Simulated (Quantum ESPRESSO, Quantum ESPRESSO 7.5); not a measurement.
# 2H-WSeTe, 2 layers, AA' stacking: a series in the field along the normal

Wanted: a table for 2H-WSeTe, 2 layers, AA' stacking against the field along the normal, and what can be fitted to it.

Main program and level: Quantum ESPRESSO 7.5; plane-wave DFT, PBE, GBRV ultrasoft pseudopotentials (geometry by pw.x at PBE-D3(BJ), GBRV ultrasoft).

## Step 1: Starting point

The cell holds 6 atoms: 2 Te, 2 W and 2 Se. Cell: a = 3.435 Å, b = 3.435 Å, c = 27.915 Å, α = 90.0°, β = 90.0°, γ = 120.0°. It derives from WSeTe. Vacuum lies along c.

Set-up: Cell and atoms are relaxed without a field with a D3(BJ) correction and then held. Sawtooth field with dipole correction, 17 Å of vacuum in the starting cell, Fermi-Dirac smearing of 0.002 Ry; bands along a path at each field.

Members -0.05, 0.1, -0.1, 0.2, -0.2, 0.3 and -0.3 took the same steps and show in the table alone.

This sheet is a model structure: its symmetry is held, and its stability is not tested here.

## Step 2: Relaxing cell and ions of the reference

What the set-up leaves free in this member is relaxed.

ref.relax.in reads:

```
&control
  prefix = 'ref.relax'
  outdir = './out'
  pseudo_dir = './pseudo'
  nstep = 80
  forc_conv_thr = 0.0004
  calculation = 'vc-relax'
  etot_conv_thr = 1e-06
/
&system
  ibrav = 0
  nat = 6
  ntyp = 3
  ecutwfc = 50
  ecutrho = 250
  vdw_corr = 'grimme-d3'
  dftd3_version = 4
  occupations = 'smearing'
  smearing = 'fd'
  degauss = 0.004
/
&electrons
  conv_thr = 1e-09
  mixing_beta = 0.4
  electron_maxstep = 120
  mixing_mode = 'plain'
/
&ions
/
&cell
  cell_dofree = '2Dxy'
  press_conv_thr = 0.3
/
ATOMIC_SPECIES
  Te  127.6000  te_pbe_v1.uspp.F.UPF
  W   183.8400  w_pbe_v1.2.uspp.F.UPF
  Se  78.9710  se_pbe_v1.uspp.F.UPF
CELL_PARAMETERS angstrom
  3.43500000000000 0.00000000000000 0.00000000000000
  -1.71750000000000 2.97479726199955 0.00000000000000
  0.00000000000000 0.00000000000000 27.91509351221434
ATOMIC_POSITIONS crystal
  Te  0.333333333300 0.666666666700 0.304494770769
  W   0.000000000000 0.000000000000 0.378215934754
  Se  0.333333333300 0.666666666700 0.442683337267
  Te  0.000000000000 0.000000000000 0.557316662733
  W   0.333333333300 0.666666666700 0.631037826718
  Se  0.000000000000 0.000000000000 0.695505229231
K_POINTS automatic
  12 12 1 0 0 0
```

On the command line:

```bash
OMP_NUM_THREADS=1 mpirun -n 4 pw.x -nk 4 -in ref.relax.in > ref.relax.out
```

What it wrote:

```text
Program PWSCF v.7.5 starts
[citation notice left out]

     Parallel version (MPI & OpenMP), running on       4 processor cores
     Number of MPI processes:                 4
     Threads/MPI process:                     1

     MPI processes distributed on     1 nodes
[...]
Current dimensions of program PWSCF are:
     Max number of different atomic species (ntypx) = 10
     Max number of k-points (npk) =  40000
     Max angular momentum in pseudopotentials (lmaxx) =  4
     Message from routine setup:
     using ibrav=0 with symmetry is DISCOURAGED, use correct ibrav instead

     K-points division:     npool     =       4
     Subspace diagonalization in iterative solution of the eigenvalue problem:
     a serial algorithm will be used

     G-vector sticks info
     --------------------
     sticks:   dense  smooth     PW     G-vecs:    dense   smooth      PW
     Sum         733     583    163               128713    92115   14787

     Using Slab Decomposition

     bravais-lattice index     =            0
     lattice parameter (alat)  =       6.4912  a.u.
     unit-cell volume          =    1924.9515 (a.u.)^3
     number of atoms/cell      =            6
     number of atomic types    =            3
     number of electrons       =        52.00
     number of Kohn-Sham states=           31
     kinetic-energy cutoff     =      50.0000  Ry
     charge density cutoff     =     250.0000  Ry
     scf convergence threshold =      1.0E-09
     mixing beta               =       0.4000
     number of iterations used =            8  plain     mixing
     energy convergence thresh.=      1.0E-06
     force convergence thresh. =      4.0E-04
     press convergence thresh. =      3.0E-01
     Exchange-correlation= SLA  PW   PBE  PBE
                           (   1   4   3   4   0   0   0)
     nstep                     =           80

     celldm(1)=   6.491209  celldm(2)=   0.000000  celldm(3)=   0.000000
     celldm(4)=   0.000000  celldm(5)=   0.000000  celldm(6)=   0.000000

     crystal axes: (cart. coord. in units of alat)
               a(1) = (   1.000000   0.000000   0.000000 )
               a(2) = (  -0.500000   0.866025   0.000000 )
               a(3) = (   0.000000   0.000000   8.126665 )

     reciprocal axes: (cart. coord. in units 2 pi/alat)
               b(1) = (  1.000000  0.577350 -0.000000 )
               b(2) = (  0.000000  1.154701  0.000000 )
               b(3) = (  0.000000 -0.000000  0.123052 )

     PseudoPot. # 1 for Te read from file:
     ./pseudo/te_pbe_v1.uspp.F.UPF
     Pseudo is Ultrasoft + core correction, Zval =  6.0
     Generated by new atomic code, or converted to UPF format
     Using radial grid of  891 points,  5 beta functions with:
                l(1) =   0
                l(2) =   0
                l(3) =   1
                l(4) =   1
                l(5) =   2
     Q(r) pseudized with  6 coefficients,  rinner =    1.800   1.800   1.800
                                                       1.800   1.800

     PseudoPot. # 2 for W  read from file:
     ./pseudo/w_pbe_v1.2.uspp.F.UPF
     Pseudo is Ultrasoft + core correction, Zval = 14.0
     Generated by new atomic code, or converted to UPF format
     Using radial grid of  923 points,  8 beta functions with:
                l(1) =   0
                l(2) =   0
                l(3) =   0
                l(4) =   1
                l(5) =   1
                l(6) =   2
                l(7) =   2
                l(8) =   3
     Q(r) pseudized with  6 coefficients,  rinner =    1.350   1.350   1.350
                                                       1.350   1.350   1.350
                                                       1.350

     PseudoPot. # 3 for Se read from file:
     ./pseudo/se_pbe_v1.uspp.F.UPF
     Pseudo is Ultrasoft + core correction, Zval =  6.0
     Generated by new atomic code, or converted to UPF format
     Using radial grid of  877 points,  6 beta functions with:
                l(1) =   0
                l(2) =   0
                l(3) =   1
                l(4) =   1
                l(5) =   2
                l(6) =   2
     Q(r) pseudized with  8 coefficients,  rinner =    1.300   1.300   1.300
                                                       1.300   1.300

     atomic species   valence    mass     pseudopotential
     Te                6.00   127.60000     Te( 1.00)
     W                14.00   183.84000     W ( 1.00)
     Se                6.00    78.97100     Se( 1.00)

      6 Sym. Ops. (no inversion) found

   Cartesian axes

     site n.     atom                  positions (alat units)
         1        Te     tau(   1) = (  -0.0000000   0.5773503   2.4745269  )
         2        W      tau(   2) = (   0.0000000   0.0000000   3.0736341  )
         3        Se     tau(   3) = (  -0.0000000   0.5773503   3.5975391  )
         4        Te     tau(   4) = (   0.0000000   0.0000000   4.5291257  )
         5        W      tau(   5) = (  -0.0000000   0.5773503   5.1282329  )
         6        Se     tau(   6) = (   0.0000000   0.0000000   5.6521378  )

     --------------------------------------------
     DFT-D3 Dispersion Correction (3-body terms):
     --------------------------------------------
       Reference C6 values for interpolation:

         atom   Coordination number   C6
         Se         0.000           427.35
         Se         0.990           427.57
         Se         1.981           421.05
         Te         0.000           851.07
         Te         0.981           850.20
         Te         1.964           837.16
         W          0.000          1628.72
         W          1.929          1086.81
         W         10.915           796.19

       Values used:

         atom   Coordination number  R0_AB[au]  C6      C8
         Te         4.818            3.676    837.16  84978.05
         W          7.595            3.766    796.19 128250.55
         Se         3.594            3.332    421.05  29958.36
         Te         5.008            3.676    837.16  84978.05
         W          7.590            3.766    796.19 128250.55
         Se         3.410            3.332    421.05  29958.36

         Molecular C6 ( Ry / a.u.^6 ) =     24114.92

     number of k points=    19  Fermi-Dirac smearing, width (Ry)=  0.0040
                       cart. coord. in units 2pi/alat
        k(    1) = (   0.0000000   0.0000000   0.0000000), wk =   0.0138889
        k(    2) = (   0.0000000   0.0962250   0.0000000), wk =   0.0833333
        k(    3) = (   0.0000000   0.1924501   0.0000000), wk =   0.0833333
[...]
total   stress  (Ry/bohr**3)                   (kbar)     P=      -43.65
  -0.00019360   0.00000000  -0.00000000          -28.48        0.00       -0.00
  -0.00000000  -0.00019360  -0.00000000           -0.00      -28.48       -0.00
   0.00000000   0.00000000  -0.00050290            0.00        0.00      -73.98

     Energy error            =      3.2E-02 Ry
     Gradient error          =      6.6E-02 Ry/Bohr
     Cell gradient error     =      2.8E+01 kbar

     number of scf cycles    =   2
     number of bfgs steps    =   1

     enthalpy           old  =    -458.7134871458 Ry
     enthalpy           new  =    -458.7455909122 Ry

     CASE: enthalpy          _new < enthalpy          _old

     new trust radius        =       0.1006660229 bohr
     new conv_thr            =       0.0000000010 Ry

     new unit-cell volume =   1869.72844 a.u.^3 (   277.06517 Ang^3 )
     density =      4.67971 g/cm^3

CELL_PARAMETERS (angstrom)
   3.385369730  -0.000000000   0.000000000
  -1.692684865   2.931816187   0.000000000
   0.000000000   0.000000000  27.915093512

ATOMIC_POSITIONS (crystal)
Te               0.3333333333        0.6666666667        0.3078856587
W                0.0000000000        0.0000000000        0.3784846891
Se               0.3333333333        0.6666666667        0.4391565294
Te               0.0000000000        0.0000000000        0.5605591107
W                0.3333333333        0.6666666667        0.6313056484
Se               0.0000000000        0.0000000000        0.6918621253

[...]
NEW-OLD atomic charge density approx. for the potential
     New effective cutoffs (rho, wfc):  257.21   51.47

     negative rho (up, down):  1.378E-01 0.000E+00

     total cpu time spent up to now is      189.3 secs

     per-process dynamical memory:   162.0 Mb

     Self-consistent Calculation

     iteration #  1     ecut=    50.00 Ry     beta= 0.40
     Davidson diagonalization with overlap
     ethr =  1.00E-06,  avg # of iterations = 11.7

     negative rho (up, down):  1.378E-01 0.000E+00

     total cpu time spent up to now is      199.9 secs

     total energy              =    -458.76620865 Ry
     estimated scf accuracy    <       0.00592710 Ry

[...]
iteration # 13     ecut=    50.00 Ry     beta= 0.40
[...]
negative rho (up, down):  1.377E-01 0.000E+00

[...]
End of self-consistent calculation

[...]
the Fermi energy is     3.3081 ev

!    total energy              =    -458.76865291 Ry
     estimated scf accuracy    <          4.1E-10 Ry
     smearing contrib. (-TS)   =      -0.00000976 Ry
     internal energy E=F+TS    =    -458.76864315 Ry

     The total energy is F=E-TS. E is the sum of the following terms:
     one-electron contribution =   -2544.90487131 Ry
     hartree contribution      =    1278.13784377 Ry
     xc contribution           =    -170.75704688 Ry
     ewald contribution        =     978.93201746 Ry
     DFT-D3 Dispersion         =      -0.17658618 Ry

     convergence has been achieved in  13 iterations

     negative rho (up, down):  1.377E-01 0.000E+00

     Forces acting on atoms (cartesian axes, Ry/au):

     atom    1 type  1   force =     0.00000000    0.00000000    0.03779543
     atom    2 type  2   force =     0.00000000    0.00000000   -0.00181559
     atom    3 type  3   force =    -0.00000000   -0.00000000   -0.03213072
     atom    4 type  1   force =     0.00000000    0.00000000    0.03518907
     atom    5 type  2   force =     0.00000000    0.00000000   -0.00515868
     atom    6 type  3   force =     0.00000000    0.00000000   -0.03387951

     Total force =     0.069835     Total SCF correction =     0.000061

     Computing stress (Cartesian axis) and pressure

     negative rho (up, down):  1.377E-01 0.000E+00
          total   stress  (Ry/bohr**3)                   (kbar)     P=      -21.58
  -0.00007459   0.00000000   0.00000000          -10.97        0.00        0.00
   0.00000000  -0.00007459   0.00000000            0.00      -10.97        0.00
   0.00000000   0.00000000  -0.00029086            0.00        0.00      -42.79

     Energy error            =      2.3E-02 Ry
     Gradient error          =      3.8E-02 Ry/Bohr
     Cell gradient error     =      1.1E+01 kbar

     number of scf cycles    =   3
     number of bfgs steps    =   2

     enthalpy           old  =    -458.7455909122 Ry
     enthalpy           new  =    -458.7686529110 Ry

     CASE: enthalpy          _new < enthalpy          _old

     new trust radius        =       0.1156890299 bohr
     new conv_thr            =       0.0000000009 Ry

     new unit-cell volume =   1844.48852 a.u.^3 (   273.32500 Ang^3 )
     density =      4.74375 g/cm^3

CELL_PARAMETERS (angstrom)
   3.362442128  -0.000000000   0.000000000
  -1.681221064   2.911960302   0.000000000
   0.000000000   0.000000000  27.915093512

ATOMIC_POSITIONS (crystal)
Te               0.3333333333        0.6666666667        0.3100787374
W                0.0000000000        0.0000000000        0.3784534221
Se               0.3333333333        0.6666666667        0.4371787076
Te               0.0000000000        0.0000000000        0.5626175171
W                0.3333333333        0.6666666667        0.6311330229
Se               0.0000000000        0.0000000000        0.6897923543

[...]
NEW-OLD atomic charge density approx. for the potential
     New effective cutoffs (rho, wfc):  260.65   52.17

     negative rho (up, down):  1.378E-01 0.000E+00

     total cpu time spent up to now is      260.0 secs

     per-process dynamical memory:   162.0 Mb

[...]
!    total energy              =    -458.77604859 Ry
[...]
Total force =     0.009387     Total SCF correction =     0.000030
[...]
number of bfgs steps    =   3
[...]
new trust radius        =       0.0189284848 bohr
[...]
!    total energy              =    -458.77655438 Ry
[...]
Total force =     0.007204     Total SCF correction =     0.000038
[...]
number of bfgs steps    =   4
[...]
new trust radius        =       0.0194451369 bohr
[...]
!    total energy              =    -458.77689693 Ry
[...]
Total force =     0.009207     Total SCF correction =     0.000029
[...]
number of bfgs steps    =   5
[...]
new trust radius        =       0.0213896506 bohr
[...]
!    total energy              =    -458.77866995 Ry
[...]
Total force =     0.019568     Total SCF correction =     0.000006
[...]
number of bfgs steps    =  15
[...]
new trust radius        =       0.1295017588 bohr
[...]
!    total energy              =    -458.77900134 Ry
[...]
Total force =     0.017546     Total SCF correction =     0.000010
[...]
number of bfgs steps    =  16
[...]
new trust radius        =       0.0144658968 bohr
[...]
Self-consistent Calculation

     iteration #  1     ecut=    50.00 Ry     beta= 0.40
     Davidson diagonalization with overlap
     ethr =  1.00E-06,  avg # of iterations =  5.0

     Threshold (ethr) on eigenvalues was too large:
     Diagonalizing with lowered threshold

     Davidson diagonalization with overlap
     ethr =  3.27E-08,  avg # of iterations =  4.7

     negative rho (up, down):  1.380E-01 0.000E+00

     total cpu time spent up to now is     1229.6 secs

     total energy              =    -458.77913812 Ry
     estimated scf accuracy    <       0.00003421 Ry

[...]
iteration #  4     ecut=    50.00 Ry     beta= 0.40
[...]
[key lines of the parts left out:]
total energy              =    -458.77915068 Ry
the Fermi energy is     3.2787 ev
convergence has been achieved in  14 iterations
```

Wall time 27 min (4 MPI ranks of Arm Neoverse V1, shared host); peak memory 1.5 GiB.

Step by step:

```csv
step,energy less that of the first step (eV),largest force (eV/Å),volume (Å³)
1,0.0000,2.3529,285.25
2,-0.4368,1.6932,281.21
3,-0.7506,0.9718,277.07
4,-0.8512,0.1540,273.32
5,-0.8581,0.1275,274.53
6,-0.8627,0.1576,275.77
7,-0.8671,0.1570,277.14
8,-0.8707,0.0846,279.20
9,-0.8711,0.0512,279.37
10,-0.8715,0.0667,279.41
11,-0.8722,0.1030,279.42
12,-0.8733,0.1404,279.41
13,-0.8750,0.1793,279.41
14,-0.8777,0.2185,279.40
15,-0.8816,0.2546,279.40
16,-0.8869,0.2730,279.40
17,-0.8914,0.2624,279.43
18,-0.8934,0.1809,279.45
19,-0.8952,0.0494,279.46
20,-0.8953,0.0012,279.46
21,-0.8953,0.0004,279.46
22,-0.8930,0.0005,279.46
```

```csv
cell as run,before,after,change
a (Å),3.435,3.400,-1.0 %
b (Å),3.435,3.400,-1.0 %
```

The atoms that moved most (Å, along periodic axes as changes of fractional coordinates times the final cell, across vacuum about the mean position):

```csv
atom,dx,dy,dz,length
Se6,0.000,0.000,-0.354,0.354
Te1,0.000,0.000,0.354,0.354
W2,0.000,0.000,0.186,0.186
W5,0.000,0.000,-0.184,0.184
Te4,0.000,0.000,-0.019,0.019
Se3,0.000,0.000,0.017,0.017
```

Final coordinates:

```cif
data_structure
_symmetry_space_group_name_H-M 'P 1'
_symmetry_Int_Tables_number 1
_cell_length_a 3.4000
_cell_length_b 3.4000
_cell_length_c 27.9151
_cell_angle_alpha 90.000
_cell_angle_beta 90.000
_cell_angle_gamma 120.000
_cell_volume 279.46
loop_
_atom_site_label
_atom_site_type_symbol
_atom_site_fract_x
_atom_site_fract_y
_atom_site_fract_z
_atom_site_occupancy
Te1 Te 0.33333 0.66667 0.31716 1
W2 W 0.00000 0.00000 0.38489 1
Se3 Se 0.33333 0.66667 0.44328 1
Te4 Te 0.00000 0.00000 0.55665 1
W5 W 0.33333 0.66667 0.62445 1
Se6 Se 0.00000 0.00000 0.68283 1
```

 The last row is no step: it is a fresh SCF in the final cell with a new plane-wave basis, +2 meV from the row before.

Read from the output:

```
free energy  : -6242.0079 eV
Fermi energy : 3.276 eV
```

[end of part 1 of 4]

[Logs are printed without paths, hosts, clocks, repeated set-up lines and the standing remarks that a program may print on its own settings, such as how far it seeks lower states.]

[Hosts, paths, dates, database ids (printed as entryN), source tags and the programs' standing remarks are cut or masked in the printed files.]

[Maps of the electrostatic potential energy from the unnamed code leave out the sawtooth potential of an applied field or a dipole correction, so their vacuum need not be flat; planar profiles and work functions include it.]
